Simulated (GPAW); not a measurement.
**Screening of a field by ZrSi2N4 monolayer**

How does ZrSi2N4 monolayer screen a perpendicular field?

Main program and level: GPAW 26.7.0; GPAW, PAW setups; layer in a repeated cell with vacuum, relaxation of atoms and in-plane cell, in the first sound run; inputs show where later runs differ.

## Step 1: Starting point

The cell holds 7 atoms: 4 N, 2 Si and 1 Zr. Its edges and angles: a = 2.920 Å, b = 2.920 Å, c = 25.464 Å, α = 90.0°, β = 90.0°, γ = 120.0°. Vacuum lies along c.

As a file:

```cif
data_structure
_symmetry_space_group_name_H-M 'P 1'
_symmetry_Int_Tables_number 1
_cell_length_a 2.9200
_cell_length_b 2.9200
_cell_length_c 25.4642
_cell_angle_alpha 90.000
_cell_angle_beta 90.000
_cell_angle_gamma 120.000
_cell_volume 188.03
loop_
_atom_site_label
_atom_site_type_symbol
_atom_site_fract_x
_atom_site_fract_y
_atom_site_fract_z
_atom_site_occupancy
N1 N 0.00000 0.00000 0.35344 1
Si2 Si 0.33333 0.66667 0.37187 1
N3 N 0.33333 0.66667 0.44060 1
Zr4 Zr 0.00000 0.00000 0.50000 1
N5 N 0.33333 0.66667 0.55940 1
Si6 Si 0.33333 0.66667 0.62813 1
N7 N 0.00000 0.00000 0.64656 1
```

## Step 2: Relaxing the atoms

Forces are removed first; all later runs use this geometry.

File run.py:

```python
import json
import numpy as np
from ase import Atoms
from ase.filters import FrechetCellFilter
from ase.optimize import BFGS
from gpaw import GPAW, PW

slab = Atoms(
    ['N', 'Si', 'N', 'Zr', 'N', 'Si', 'N'],
    positions=[
        [0.00000, 0.00000, 9.00000],
        [-0.00000, 1.68586, 9.46943],
        [-0.00000, 1.68586, 11.21943],
        [0.00000, 0.00000, 12.73208],
        [-0.00000, 1.68586, 14.24472],
        [-0.00000, 1.68586, 15.99472],
        [0.00000, 0.00000, 16.46415]],
    cell=[[2.92, 0.0, 0.0], [-1.46, 2.52879, 0.0], [0.0, 0.0, 25.4642]],
    pbc=[True, True, True])

slab.calc = GPAW(mode=PW(600), xc='PBE', kpts={'size': (12, 12, 1), 'gamma': True},
                 occupations={'name': 'fermi-dirac', 'width': 0.05}, nbands='200%',
                 convergence={'density': 1e-05}, maxiter=200,
                 symmetry={'tolerance': 1e-3}, txt='slab.txt')
result = {}
# The in-plane cell is free; stress needs a cell that repeats along all three vectors
path = []
opt = BFGS(FrechetCellFilter(slab, mask=[1, 1, 0, 0, 0, 1]), maxstep=0.2)
opt.attach(lambda: path.append((slab.get_potential_energy(), slab.positions.tolist(), slab.get_forces().tolist())))
result['relaxed'] = bool(opt.run(fmax=0.02, steps=45))
result['path'] = path
result['cell'] = slab.cell.tolist()
print('in-plane lattice', slab.cell.cellpar().round(4)[[0, 1, 5]])
energy = slab.get_potential_energy()
fermi = slab.calc.get_fermi_level()
v = slab.calc.get_electrostatic_potential().mean((0, 1)) - fermi
n = slab.calc.get_pseudo_density().mean((0, 1))
L = slab.cell[2, 2]
z = np.arange(len(v)) * L / len(v)
low, high = slab.positions[:, 2].min(), slab.positions[:, 2].max()
below, above = np.interp([low - 6.8, high + 6.8], z, v)
slopes = [np.interp(x, z, np.gradient(v, z)) for x in (low - 6.8, high + 6.8)]
eps = np.array([[slab.calc.get_eigenvalues(k, s) for k in range(len(slab.calc.get_ibz_k_points()))]
                for s in range(slab.calc.get_number_of_spins())]) - fermi
top, bottom = eps[eps < 0].max(), eps[eps > 0].min()
dipole = slab.get_dipole_moment()[2]
print(f'energy {energy:.4f} eV, Fermi level {fermi:.4f} eV, dipole {dipole:.5f} e A')
print(f'potential 6.8 A off the faces, from the Fermi level: lower {below:.4f} eV, upper {above:.4f} eV')
print(f'slope of the potential there: lower {slopes[0]:.5f}, upper {slopes[1]:.5f} eV/A')
print(f'nearest levels on the mesh: {top:.4f} and {bottom:.4f} eV')
print('magnetic moment', round(slab.get_magnetic_moment(), 3))
result.update(energy=energy, fermi=fermi, dipole=dipole, below=below, above=above, slopes=slopes, edges=[top, bottom],
              z=z.tolist(), v=v.tolist(), n=n.tolist(), positions=slab.positions.tolist(),
              forces=slab.get_forces(apply_constraint=False).tolist(), moments=slab.get_magnetic_moments().tolist())
json.dump(result, open('result.json', 'w'))
```

Started as:

```bash
OMP_NUM_THREADS=1 OPENBLAS_NUM_THREADS=1 python run.py
```

Log:

```text
Step          Energy          fmax
BFGS:    0      -56.309456        3.664387
BFGS:    1      -56.721256        2.297271
BFGS:    2      -57.178858        1.129514
BFGS:    3      -57.251693        1.130619
BFGS:    4      -57.686191        1.244817
BFGS:    5      -57.778519        0.684202
BFGS:    6      -57.826228        0.091011
BFGS:    7      -57.821518        0.067605
BFGS:    8      -57.819083        0.052102
BFGS:    9      -57.811154        0.018493
in-plane lattice [  3.0118   3.0118 120.    ]
energy -57.8112 eV, Fermi level -0.2089 eV, dipole -0.00088 e A
potential 6.8 A off the faces, from the Fermi level: lower 5.7259 eV, upper 5.7297 eV
slope of the potential there: lower -0.00108, upper -0.00047 eV/A
nearest levels on the mesh: -0.5714 and 0.6995 eV
magnetic moment 0.0
```

The job ended after 16 min (1 thread of Arm Neoverse V2, shared host; peak memory 0.59 GiB).

Numbers from this step:

| Quantity | Value |
| --- | --- |
| dipole along the normal | -8.77e-4 e·Å |
| levels nearest the Fermi level on the mesh | -0.5714, 0.6995 eV from the Fermi level |

The electrostatic potential energy of an electron (without an applied field's), less the Fermi level, planar mean oscillates, so the rows of the table below give means over windows of 1.06 Å about each position, cut where the curve ends. Its maxima inside the range that stand out by 2 % of the span (Å: eV): 10.8: 0.700, 11.8: -7.34, 13.6: -7.34, 14.7: 0.706. Its minima: 9.4: -22.0, 11.5: -11.7, 12.7: -26.6, 14.0: -11.7, 16.1: -22.0.

Table of electrostatic potential energy of an electron (without an applied field's), less the Fermi level, planar mean by z; means over each step:

```csv
z (Å),"electrostatic potential energy of an electron (without an applied field's), less the Fermi level, planar mean (eV)"
0.53,5.73
1.59,5.73
2.65,5.73
3.71,5.72
4.77,5.72
5.83,5.72
6.89,5.69
7.95,4.74
9.01,-11.6
10.07,-11.1
11.13,-4.57
12.19,-14.8
13.25,-15.2
14.31,-4.77
15.37,-10.6
16.43,-12.1
17.49,4.67
18.55,5.69
19.61,5.73
20.67,5.73
21.73,5.73
22.79,5.73
23.85,5.73
24.91,5.73
```

The pseudo valence density, planar mean oscillates, so the rows of the table below give means over windows of 1 Å about each position, cut where the curve ends. Its maxima inside the range that stand out by 2 % of the span (Å: e/Å³): 9.4: 0.807, 11.5: 0.721, 12.7: 1.34, 14.0: 0.721, 16.1: 0.808. Its minima: 10.4: 0.236, 12.0: 0.609, 13.4: 0.609, 15.0: 0.236.

The pseudo valence density, planar mean by z; means over each step:

z (Å), pseudo valence density, planar mean (e/Å³) and a bar:
```
        6       0.00 
        7       0.00 
        8       0.07 ##
        9       0.62 ###################
       10       0.38 ############
       11       0.46 ##############
       12       0.74 ######################
       13       0.98 ##############################
       14       0.64 ###################
       15       0.29 #########
       16       0.65 ####################
       17       0.26 ########
       18       0.01 
       19       0.00 
       20       0.00
```

The relaxation lowered the energy of the cell by 1.51 eV (energies extrapolated to zero smearing; the optimiser's log prints free energies). The largest force left on a free atom is 0.018 eV/Å.

## Step 3: Plane waves, PBE

With the geometry fixed, the planar mean of the potential gives the vacuum level on each side.

This step: GPAW, PAW setups; slab in vacuum (GPAW 26.7.0).

The cell differs from the one that the last finished run ended in (c 25.464 → 25.039 Å).

run.py: that of step 2 with these lines changed.

```diff
@@ -3,4 +3,2 @@
 from ase import Atoms
-from ase.filters import FrechetCellFilter
-from ase.optimize import BFGS
 from gpaw import GPAW, PW
@@ -11,24 +9,17 @@
         [0.00000, 0.00000, 9.00000],
-        [-0.00000, 1.68586, 9.46943],
-        [-0.00000, 1.68586, 11.21943],
-        [0.00000, 0.00000, 12.73208],
-        [-0.00000, 1.68586, 14.24472],
-        [-0.00000, 1.68586, 15.99472],
-        [0.00000, 0.00000, 16.46415]],
-    cell=[[2.92, 0.0, 0.0], [-1.46, 2.52879, 0.0], [0.0, 0.0, 25.4642]],
-    pbc=[True, True, True])
+        [0.00000, 1.73887, 9.49548],
+        [0.00000, 1.73887, 11.24747],
+        [0.00000, 0.00000, 12.51936],
+        [0.00000, 1.73887, 13.79125],
+        [0.00000, 1.73887, 15.54324],
+        [0.00000, 0.00000, 16.03872]],
+    cell=[[3.01181, -0.0, 0.0], [-1.50591, 2.6083, 0.0], [0.0, 0.0, 25.0387]],
+    pbc=[True, True, False])
 
-slab.calc = GPAW(mode=PW(600), xc='PBE', kpts={'size': (12, 12, 1), 'gamma': True},
+slab.calc = GPAW(mode=PW(500), xc='PBE', kpts={'size': (12, 12, 1), 'gamma': True},
                  occupations={'name': 'fermi-dirac', 'width': 0.05}, nbands='200%',
                  convergence={'density': 1e-05}, maxiter=200,
+                 poissonsolver={'dipolelayer': 'xy'},
                  symmetry={'tolerance': 1e-3}, txt='slab.txt')
 result = {}
-# The in-plane cell is free; stress needs a cell that repeats along all three vectors
-path = []
-opt = BFGS(FrechetCellFilter(slab, mask=[1, 1, 0, 0, 0, 1]), maxstep=0.2)
-opt.attach(lambda: path.append((slab.get_potential_energy(), slab.positions.tolist(), slab.get_forces().tolist())))
-result['relaxed'] = bool(opt.run(fmax=0.02, steps=45))
-result['path'] = path
-result['cell'] = slab.cell.tolist()
-print('in-plane lattice', slab.cell.cellpar().round(4)[[0, 1, 5]])
 energy = slab.get_potential_energy()
```

Log:

```text
energy -56.0665 eV, Fermi level -0.0859 eV, dipole 0.00033 e A
potential 6.8 A off the faces, from the Fermi level: lower 5.7091 eV, upper 5.7008 eV
slope of the potential there: lower -0.00099, upper 0.00099 eV/A
nearest levels on the mesh: -0.5579 and 0.6874 eV
magnetic moment 0.0
```

The job ended after 57 s (1 thread; peak memory 0.3 GiB).

Numbers from this step:

| Quantity | Value |
| --- | --- |
| dipole along the normal | 3.35e-4 e·Å |
| levels nearest the Fermi level on the mesh | -0.5579, 0.6874 eV from the Fermi level |
| upper work function | 5.701 eV |
| lower work function | 5.709 eV |
| upper ionisation energy | 6.259 eV |

The electrostatic potential energy of an electron (without an applied field's), less the Fermi level, planar mean oscillates, so the rows of the table below give means over windows of 1.11 Å about each position, cut where the curve ends. Its maxima inside the range that stand out by 2 % of the span (Å: eV): 10.6: 0.675, 11.7: -7.42, 13.4: -7.42, 14.5: 0.671. Its minima: 9.1: -22.0, 11.3: -11.6, 12.5: -26.6, 13.7: -11.6, 16.0: -22.0.

The electrostatic potential energy of an electron (without an applied field's), less the Fermi level, planar mean by z; means over each step:

```csv
z (Å),"electrostatic potential energy of an electron (without an applied field's), less the Fermi level, planar mean (eV)"
0.56,5.71
1.67,5.71
2.77,5.71
3.88,5.71
4.99,5.71
6.10,5.70
7.21,5.51
8.32,-0.958
9.43,-17.7
10.54,-2.35
11.65,-11.0
12.76,-19.2
13.87,-6.43
14.98,-7.40
16.09,-14.4
17.20,4.29
18.31,5.65
19.42,5.70
20.53,5.70
21.64,5.70
22.75,5.70
23.86,5.70
```

The pseudo valence density, planar mean oscillates, so the rows of the table below give means over windows of 1 Å about each position, cut where the curve ends. Its maxima inside the range that stand out by 2 % of the span (Å: e/Å³): 9.1: 0.816, 11.3: 0.722, 12.6: 1.30, 13.7: 0.722, 16.0: 0.816. Its minima: 10.2: 0.236, 11.9: 0.616, 13.2: 0.616, 14.8: 0.236.

The pseudo valence density, planar mean by z; means over each step:

z (Å), pseudo valence density, planar mean (e/Å³) and a bar:
```
        5       0.00 
        6       0.00 
        7       0.01 
        8       0.13 #####
        9       0.68 ########################
       10       0.31 ###########
       11       0.56 ###################
       12       0.84 #############################
       13       0.87 ##############################
       14       0.57 ####################
       15       0.30 ##########
       16       0.68 ########################
       17       0.15 #####
       18       0.01 
       19       0.00 
       20       0.00
```

Force by atom:

```csv
atom,x (eV/Å),y (eV/Å),z (eV/Å),size
N1,0.000,0.000,-0.103,0.103
Si2,0.000,0.000,0.033,0.033
N3,0.000,0.000,0.091,0.091
Zr4,0.000,0.000,0.000,0.000
N5,0.000,0.000,-0.091,0.091
Si6,0.000,0.000,-0.033,0.033
N7,0.000,0.000,0.103,0.103
```

The layer is gapped, so the Fermi level lies somewhere inside the gap, set by smearing and numerics, and these work functions are no property of the material; the band edges below the vacuum level are. The potential is flat to 9.9e-4 eV/Å where it is read, so the vacuum is wide enough.

## Step 4: Field on

A uniform field along the normal polarises the slab; the atoms stay fixed, so this is the electronic response alone.

run.py: that of step 3 with these lines changed.

```diff
@@ -4,2 +4,3 @@
 from gpaw import GPAW, PW
+from gpaw.external import ConstantElectricField
 
@@ -22,2 +23,3 @@
                  poissonsolver={'dipolelayer': 'xy'},
+                 external=ConstantElectricField(-0.2, [0, 0, 1]),
                  symmetry={'tolerance': 1e-3}, txt='slab.txt')
```

Log:

```text
energy -56.0736 eV, Fermi level -0.0847 eV, dipole -0.07035 e A
potential 6.8 A off the faces, from the Fermi level: lower 4.8940 eV, upper 6.5147 eV
slope of the potential there: lower -0.00107, upper 0.00092 eV/A
nearest levels on the mesh: -0.5561 and 0.6854 eV
magnetic moment 0.0
```

Wall time 3.9 min (1 thread); peak memory 0.64 GiB.

Numbers from this step:

* dipole along the normal: -0.07035 e·Å
* levels nearest the Fermi level on the mesh: -0.5561, 0.6854 eV from the Fermi level
* potential below the slab, the applied field's own ramp left out: 4.894 eV from the Fermi level
* potential above the slab, the applied field's own ramp left out: 6.515 eV from the Fermi level

The electrostatic potential energy of an electron (without an applied field's), less the Fermi level, planar mean oscillates, so the rows of the table below give means over windows of 1.11 Å about each position, cut where the curve ends. Its maxima inside the range that stand out by 2 % of the span (Å: eV): 10.6: 0.309, 11.7: -7.58, 13.4: -7.27, 14.5: 1.03. Its minima: 9.1: -22.6, 11.3: -11.8, 12.5: -26.6, 13.7: -11.3, 16.0: -21.4.

Table of electrostatic potential energy of an electron (without an applied field's), less the Fermi level, planar mean by z; means over each step:

```csv
z (Å),"electrostatic potential energy of an electron (without an applied field's), less the Fermi level, planar mean (eV)"
0.56,5.03
1.67,4.89
2.77,4.89
3.88,4.89
4.99,4.89
6.10,4.88
7.21,4.71
8.32,-1.69
9.43,-18.2
10.54,-2.72
11.65,-11.2
12.76,-19.2
13.87,-6.18
14.98,-6.95
16.09,-13.7
17.20,5.06
18.31,6.46
19.42,6.51
20.53,6.51
21.64,6.51
22.75,6.51
23.86,6.52
```

Force by atom:

```csv
atom,x (eV/Å),y (eV/Å),z (eV/Å),size
N1,0.000,0.000,-0.029,0.029
Si2,0.000,0.000,-0.081,0.081
N3,-0.002,0.001,0.183,0.183
Zr4,0.000,0.000,-0.100,0.100
N5,-0.002,0.001,0.003,0.003
Si6,0.000,0.000,-0.148,0.148
N7,0.000,0.000,0.177,0.177
```

The dipole is now -0.0704 e Å, against 3.3e-4 in the run without a field.

## Step 5: Field on

run.py: that of step 4 with these lines changed.

```diff
@@ -23,3 +23,3 @@
                  poissonsolver={'dipolelayer': 'xy'},
-                 external=ConstantElectricField(-0.2, [0, 0, 1]),
+                 external=ConstantElectricField(-0.1, [0, 0, 1]),
                  symmetry={'tolerance': 1e-3}, txt='slab.txt')
```

Log:

```text
energy -56.0683 eV, Fermi level -0.0856 eV, dipole -0.03516 e A
potential 6.8 A off the faces, from the Fermi level: lower 5.2998 eV, upper 6.1098 eV
slope of the potential there: lower -0.00103, upper 0.00096 eV/A
nearest levels on the mesh: -0.5574 and 0.6869 eV
magnetic moment 0.0
```

Elapsed: 3.5 min, on 1 thread; peak memory 0.64 GiB.

Numbers from this step:

| Property | Result |
| --- | --- |
| dipole along the normal | -0.03516 e·Å |
| levels nearest the Fermi level on the mesh | -0.5574, 0.6869 eV from the Fermi level |
| potential below the slab, the applied field's own ramp left out | 5.300 eV from the Fermi level |
| potential above the slab, the applied field's own ramp left out | 6.110 eV from the Fermi level |

The electrostatic potential energy of an electron (without an applied field's), less the Fermi level, planar mean oscillates, so the rows of the table below give means over windows of 1.11 Å about each position, cut where the curve ends. Its maxima inside the range that stand out by 2 % of the span (Å: eV): 10.6: 0.492, 11.7: -7.50, 13.4: -7.34, 14.5: 0.854. Its minima: 9.1: -22.3, 11.3: -11.7, 12.5: -26.6, 13.7: -11.5, 16.0: -21.7.

The electrostatic potential energy of an electron (without an applied field's), less the Fermi level, planar mean by z; means over each step:

```csv
z (Å),"electrostatic potential energy of an electron (without an applied field's), less the Fermi level, planar mean (eV)"
0.56,5.37
1.67,5.30
2.77,5.30
3.88,5.30
4.99,5.30
6.10,5.29
7.21,5.11
8.32,-1.32
9.43,-18.0
10.54,-2.53
11.65,-11.1
12.76,-19.2
13.87,-6.31
14.98,-7.17
16.09,-14.0
17.20,4.67
18.31,6.06
19.42,6.10
20.53,6.11
21.64,6.11
22.75,6.11
23.86,6.11
```

Force by atom:

```csv
atom,x (eV/Å),y (eV/Å),z (eV/Å),size
N1,0.000,0.000,-0.066,0.066
Si2,0.000,0.000,-0.024,0.024
N3,-0.002,0.001,0.137,0.137
Zr4,0.000,0.000,-0.050,0.050
N5,-0.002,0.001,-0.044,0.044
Si6,0.000,0.000,-0.091,0.091
N7,0.000,0.000,0.139,0.139
```

The dipole is now -0.0352 e Å, against 3.3e-4 in the run without a field.

## Step 6: In a field

run.py: that of step 5 with these lines changed.

```diff
@@ -23,3 +23,3 @@
                  poissonsolver={'dipolelayer': 'xy'},
-                 external=ConstantElectricField(-0.1, [0, 0, 1]),
+                 external=ConstantElectricField(-0.05, [0, 0, 1]),
                  symmetry={'tolerance': 1e-3}, txt='slab.txt')
```

Log:

```text
energy -56.0670 eV, Fermi level -0.0859 eV, dipole -0.01758 e A
potential 6.8 A off the faces, from the Fermi level: lower 5.5024 eV, upper 5.9074 eV
slope of the potential there: lower -0.00101, upper 0.00098 eV/A
nearest levels on the mesh: -0.5577 and 0.6872 eV
magnetic moment 0.0
```

Wall time 3.5 min (1 thread); peak memory 0.64 GiB.

The electrostatic potential energy of an electron (without an applied field's), less the Fermi level, planar mean oscillates, so the rows of the table below give means over windows of 1.11 Å about each position, cut where the curve ends. Its maxima inside the range that stand out by 2 % of the span (Å: eV): 10.6: 0.583, 11.7: -7.46, 13.4: -7.38, 14.5: 0.764. Its minima: 9.1: -22.1, 11.3: -11.6, 12.5: -26.6, 13.7: -11.5, 16.0: -21.8.

Table of electrostatic potential energy of an electron (without an applied field's), less the Fermi level, planar mean by z; means over each step:

```csv
z (Å),"electrostatic potential energy of an electron (without an applied field's), less the Fermi level, planar mean (eV)"
0.56,5.54
1.67,5.50
2.77,5.50
3.88,5.50
4.99,5.50
6.10,5.49
7.21,5.31
8.32,-1.14
9.43,-17.8
10.54,-2.44
11.65,-11.0
12.76,-19.2
13.87,-6.37
14.98,-7.29
16.09,-14.2
17.20,4.48
18.31,5.86
19.42,5.90
20.53,5.90
21.64,5.91
22.75,5.91
23.86,5.91
```

## Step 7: Field on

run.py: that of step 6 with these lines changed.

```diff
@@ -23,3 +23,3 @@
                  poissonsolver={'dipolelayer': 'xy'},
-                 external=ConstantElectricField(-0.05, [0, 0, 1]),
+                 external=ConstantElectricField(0.05, [0, 0, 1]),
                  symmetry={'tolerance': 1e-3}, txt='slab.txt')
```

Log:

```text
energy -56.0670 eV, Fermi level -0.0859 eV, dipole 0.01758 e A
potential 6.8 A off the faces, from the Fermi level: lower 5.9074 eV, upper 5.5024 eV
slope of the potential there: lower -0.00098, upper 0.00101 eV/A
nearest levels on the mesh: -0.5577 and 0.6872 eV
magnetic moment 0.0
```

It took 3.5 min on 1 thread; peak memory 0.64 GiB.

The electrostatic potential energy of an electron (without an applied field's), less the Fermi level, planar mean oscillates, so the rows of the table below give means over windows of 1.11 Å about each position, cut where the curve ends. Its maxima inside the range that stand out by 2 % of the span (Å: eV): 10.6: 0.764, 11.7: -7.38, 13.4: -7.46, 14.5: 0.583. Its minima: 9.1: -21.8, 11.3: -11.5, 12.5: -26.6, 13.7: -11.6, 16.0: -22.1.

Electrostatic potential energy of an electron (without an applied field's), less the Fermi level, planar mean against z; means over each step:

```csv
z (Å),"electrostatic potential energy of an electron (without an applied field's), less the Fermi level, planar mean (eV)"
0.56,5.87
1.67,5.91
2.77,5.91
3.88,5.91
4.99,5.90
6.10,5.90
7.21,5.71
8.32,-0.781
9.43,-17.5
10.54,-2.26
11.65,-11.0
12.76,-19.2
13.87,-6.50
14.98,-7.51
16.09,-14.5
17.20,4.10
18.31,5.46
19.42,5.50
20.53,5.50
21.64,5.50
22.75,5.50
23.86,5.50
```

## Step 8: In a field

run.py: that of step 7 with these lines changed.

```diff
@@ -23,3 +23,3 @@
                  poissonsolver={'dipolelayer': 'xy'},
-                 external=ConstantElectricField(0.05, [0, 0, 1]),
+                 external=ConstantElectricField(0.1, [0, 0, 1]),
                  symmetry={'tolerance': 1e-3}, txt='slab.txt')
```

Log:

```text
energy -56.0683 eV, Fermi level -0.0856 eV, dipole 0.03516 e A
potential 6.8 A off the faces, from the Fermi level: lower 6.1097 eV, upper 5.2998 eV
slope of the potential there: lower -0.00096, upper 0.00103 eV/A
nearest levels on the mesh: -0.5574 and 0.6869 eV
magnetic moment 0.0
```

The job ended after 3.4 min (1 thread; peak memory 0.64 GiB).

The dipole is now 0.0352 e Å, against 3.3e-4 in the run without a field.

(Continued in part 2 of 2.)

[Logs are printed without paths, hosts, clocks, repeated set-up lines and the standing remarks that a program may print on its own settings, such as how far it seeks lower states.]

[Hosts, paths, dates, database ids (printed as entryN), source tags and the programs' standing remarks are cut or masked in the printed files.]
